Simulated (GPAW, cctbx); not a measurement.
## BaBi3: deformation density and structure factors from DFT

Question: by how much does bonding change the X-ray structure factors of BaBi3, and what does a routine refinement make of it?

The structure was built from the Cu3Au structure type, with a starting volume within about 10 % of a database entry's, and then relaxed; it need not be the stable form. All numbers below are calculated.

## Step 1: Relax the structure

The density hangs on the geometry, so cell and atoms are relaxed first, with the symmetry held. The cutoff is set higher than for the density because stress converges slowly with plane waves.

Settings: GPAW 26.7.0, PBE, 570 eV, 4×4×4 k-points, Fermi–Dirac width 0.1 eV, BFGS to 0.03 eV/Å.

```text
cell
1.0
     5.262713716    0.000000000    0.000000000
     0.000000000    5.262713716    0.000000000
     0.000000000    0.000000000    5.262713716
Ba Bi
1 3
Direct
0.000000000 0.000000000 0.000000000
0.000000000 0.500000000 0.500000000
0.500000000 0.000000000 0.500000000
0.500000000 0.500000000 0.000000000
```

```console
$ OMP_NUM_THREADS=1 mpirun -n 4 gpaw python run.py > gpaw.log
```

```text
BFGS:    0      -17.894242        0.445536
BFGS:    1      -17.902346        0.409652
BFGS:    2      -17.943811        0.033252
BFGS:    3      -17.944094        0.002018
cell  5.1668 5.1668 5.1668  90.00 90.00 90.00
volume 137.932 A^3, largest force 0.000 eV/A, largest stress 0.01 GPa
```

After 3 steps the volume has changed by -5.4 % and the energy by -0.050 eV; the largest stress left is 0.01 GPa. It took 57 s on 4 cores of Arm Neoverse N1 (shared host), peak memory 0.84 GiB.

Relaxed structure: Pm-3m (no. 221), a = 5.1668 Å, b = 5.1668 Å, c = 5.1668 Å, α = 90.00°, β = 90.00°, γ = 90.00°.

```
atom  mult.  x    y    z
 Bi1      3  0  1/2  1/2
 Ba1      1  0    0    0
```

## Step 2: Density and charge transfer

X-rays see the whole electron density, so the PAW density is rebuilt with its core regions. Subtracting spherical free atoms from the same code cancels the cores and leaves the deformation density Δρ, the part due to bonding.

Settings: PBE, 450 eV, 5×5×5 k-points, Fermi–Dirac width 0.1 eV; primitive cell of 4 atoms.

```console
$ OMP_NUM_THREADS=1 mpirun -n 4 gpaw python run.py > gpaw.log
```

```text
|iter:   1|       0s |  -17.772836 | -0.12 |       |
|iter:   2|       2s |  -17.825857 | -1.99 | -1.62 |
|iter:   3|       3s |  -17.784883 | -2.48 | -1.66 |
...
|iter:   8|       9s |  -17.762725c| -6.72 | -4.39c|
|iter:   9|      10s |  -17.762726c| -7.18 | -4.69c|
|iter:  10|      11s |  -17.762726c| -7.88c| -5.33c|
```

```text
grid (54, 54, 54)  electrons 305.000  moved by bonding 0.459 e
deformation density beyond 0.5 A of the nuclei: max 0.020, min -0.040 e/A^3
atom        x       y       z   Voronoi charge  moment
Bi1    0.0000  0.5000  0.5000      0.013       0.00
Bi2    0.5000  0.0000  0.5000      0.013       0.00
Bi3    0.5000  0.5000  0.0000      0.013       0.00
Ba4    0.0000  0.0000  0.0000     -0.038       0.00
mean inner potential of superposed free atoms 19.875 V
total magnetic moment 0.000 muB
```

Deformation density in a plane through the shortest contact of the Bi atom at the origin, in 0.01 e/Å³ (clipped at ±99); x from -1.6 to 5.3 Å, y from 2.4 down to -2.4 Å:

```text
  0   0   1   0  -1  -2  -1   0   0  -1  -2  -1   0   1   0   0
  0   0   1   1   0   0   0   0   0   0   0   0   1   1   0   0
  0   0   1   1   0   0   0   0   0   0   0   0   1   1   0   0
  0   0   1   0  -2  -2  -1   0   0  -1  -2  -2   0   1   0   0
  1   1   0   0  -1  -4  -2   0   0  -2  -4  -1   0   0   1   1
  1   0   0  -1  -5  -1  -2   0   0  -2  -1  -5  -1   0   0   1
  1  -2  -1   .   .  -1  -2   1   1  -2  -1   .   .  -1  -2   1
  0  -2  -1  -5  -1   0   0   1   1   0   0  -1  -5  -1  -2   0
  0  -2  -4  -1   0   0   1   1   1   1   0   0  -1  -4  -2   0
  0  -1  -2  -2   0   1   0   0   0   0   1   0  -2  -2  -1   0
  0   0   0   0   1   1   0   0   0   0   1   1   0   0   0   0
  0   0   0   0   1   1   0   0   0   0   1   1   0   0   0   0
  0  -1  -2  -1   0   1   0   0   0   0   1   0  -1  -2  -1   0
```

Atoms in or within 0.15 Å of the plane: Bi (0.0, 0.0), Bi (3.6, 0.0) Å. Dots mark points within about 0.45 Å of a nucleus; large values next to them are atomic features.

Ba gains most (-0.04 e) and Bi loses most (+0.01 e), which isn't the order of electronegativity: valence and coordination count too, and Voronoi cells cut space at the midplane whatever the atoms' sizes. Along the shortest contact from the Bi atom at the map's origin, Bi–Bi at 3.65 Å, Δρ is +0.01 e/Å³ at the midpoint: little piles up between the atoms, as is usual in a metallic crystal, which this run finds. At the midpoints of other shortest contacts it is 0.00 (Bi–Ba, 3.65 Å) e/Å³. Point values carry grid noise of about 0.01 e/Å³. The run needed 10 iterations, 20 s.

## Step 3: Structure factors

The Fourier components of Δρ, added to those of the free atoms, give the static X-ray structure factors; the Mott–Bethe relation turns them into the Fourier components V of the potential that fast electrons feel.

```text
static structure factors of the conventional cell: F in electrons, V (Mott-Bethe) in volts
   h  k  l      d  |F| table  |F| free   |F| DFT   change   |V| free  |V| DFT  change %
   0  1  0  5.1668    27.356    27.219    27.063   -0.157     0.195    0.056    -71.4
   0  1  1  3.6535    26.761    26.690    26.696    0.006     0.138    0.135     -1.8
   1  1  1  2.9831   265.361   265.257   265.168   -0.089    11.752   11.778      0.2
   0  2  0  2.5834   257.214   257.134   256.921   -0.214    10.616   10.663      0.4
   0  2  1  2.3107    25.338    25.294    25.279   -0.015     0.303    0.305      0.9
   1  2  1  2.1093    24.986    24.937    24.837   -0.100     0.305    0.320      4.9
   0  2  2  1.8267   233.196   233.199   233.163   -0.036     7.962    7.966      0.0
   1  2  2  1.7223    24.018    23.979    24.055    0.076     0.298    0.290     -2.5
   0  3  0  1.7223    24.018    23.979    23.969   -0.009     0.298    0.299      0.3
   0  3  1  1.6339    23.710    23.677    23.755    0.078     0.295    0.288     -2.4
   1  3  1  1.5578   220.209   220.204   220.198   -0.006     6.838    6.839      0.0
   2  2  2  1.4915   216.470   216.454   216.500    0.045     6.546    6.542     -0.1
   0  3  2  1.4330    22.826    22.807    22.839    0.033     0.286    0.284     -0.8
   1  3  2  1.3809    22.546    22.530    22.562    0.032     0.283    0.281     -0.7
```

The largest X-ray change is -0.21 e on 020, 0.1 % of |F|. For electrons V goes as (Z − F)/g², so a change of F counts against Z − F, which is small at low angle and wherever the atoms' terms cancel: |V| of 010 moves by -71.4 % (0.20 to 0.06 V) against -0.6 % in |F|. These compare absolute values; so weak a component may also change sign. The tabulated Hartree–Fock atoms differ from the free DFT atoms by up to 0.14 e, so the choice of reference atom matters too.

## Step 4: What a spherical-atom refinement makes of it

Routine crystallography fits spherical atoms. To see the bias, intensities are simulated from tabulated atoms plus the DFT change ΔF, so that bonding alone can misfit (4624 reflections of the full sphere, merged to the counts below, to 0.5 Å, 1.5 % proportional noise plus counting noise, assumed isotropic U as listed, Δρ smeared by the mean U) and refined with cctbx over different ranges.

| range | data | R1 | GooF | U Bi1 (true 0.0024) | U Ba1 (true 0.0028) | largest shift (Å) | Δρ max, min (e/Å³) |
| --- | --- | --- | --- | --- | --- | --- | --- |
| all data | 154 | 0.0026 | 0.96 | 0.0024 | 0.0028 | 0.0000 | 0.33, -0.35 |
| low resolution, d > 0.84 | 42 | 0.0025 | 0.89 | 0.0023 | 0.0028 | 0.0000 | 0.38, -0.31 |
| high order, d < 0.75 | 100 | 0.0027 | 0.99 | 0.0024 | 0.0028 | 0.0000 | 0.22, -0.36 |
| occupancies free, d > 0.7 | 68 | 0.0026 | 0.97 | 0.0024 | 0.0028 | 0.0000 | 0.34, -0.26 |

With all data GooF is 0.96, so at this noise the bonding hardly shows; the top residual peak, near noise level, lies 1.19 Å from Ba and 2.94 Å from Bi. No U is off by more than 3 s.u. at low resolution. Symmetry fixes every coordinate, so the shifts are zero by construction. With Bi1 held at 1 and the scale free, the other occupancies refine to Ba1 0.999(0.001), within three s.u. of full.

## Step 5: Answer

Bonding moves 0.46 e in the primitive cell of BaBi3 and changes the structure factors of the conventional cell in the table above by at most 0.21 e (020, 0.1 %), and among reflections above 2 % of the strongest by up to 0.6 % (010). The shortest bond, Bi–Bi, has Δρ = +0.01 e/Å³ at its midpoint, with no localised bond charge. With all data GooF is 0.96, so at this noise the bonding hardly shows. Limits: static density, frozen cores, no spin–orbit coupling.

[Outputs are excerpts: Python notices, other lines and further rows are left out; steps that failed or that the build refused (PBEsol, TPSS) are not shown.]

[Logs are printed without paths, hosts, clocks, repeated set-up lines and the standing remarks that a program may print on its own settings, such as how far it seeks lower states.]
